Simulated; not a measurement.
Records of electronic-structure calculations.

**Supercells of (5,5) carbon nanotube bundle (80 atoms): plane waves and support functions**

The cell holds 80 atoms: 80 C. Cell: a = 10.081 Å, b = 10.081 Å, c = 9.721 Å, α = 90.0°, β = 90.0°, γ = 120.0°. It derives from C (graphene). graphene sheet (a = 2.46 A) rolled into an (5,5) tube of diameter 6.78 A, 4 periods, hexagonal bundle with 3.3 A between walls; minimised with a classical potential (cell length normal to the plane free). The structure's axis is c.

* method: Kohn-Sham DFT, PBE+D4, PAW (set soft_2), plane waves (and 1 further level or step)
* program: unnamed code
* settings of one run: cutoff 420 eV, 4×4×4 k-mesh, Fermi-Dirac occupations, smearing width 0.05 eV, threads 5, outputs asked (dos, eigenvalues, forces, populations, stress), repeats 1×1×1, PAW set soft 2
* cost: 7 runs, 5.4 min in all on 1 × NVIDIA H100 80GB HBM3 with 5 threads of AMD EPYC 7R13 (Zen 3), shared host (the runs of this entry)
* notes: Each time is a single run, so ratios and crossover are rough. The bases also began from different starting densities.
* free energy per atom: -250.8968 eV/atom
* density: 1.865 g/cm³
* pressure: 9.166 GPa
* r.m.s. force component: 0.1859 eV/Å
* wall time of the 7 DFT runs: 5.4 min

Repeating the cell at Γ samples more k-points: in plane waves the energy difference from the dense mesh goes from -6.32 meV/atom at 80 atoms to -3.25 at 640, and the force difference from 250 to 26 meV/Å. With plane waves, the time grows as the 0.8 power of the atom count between the two largest sizes, 80 and 640 atoms. The smaller run is short enough for fixed overheads to flatten this slope.

[Hosts, paths, dates, database ids (printed as entryN), source tags and the programs' standing remarks are cut or masked in the printed files.]
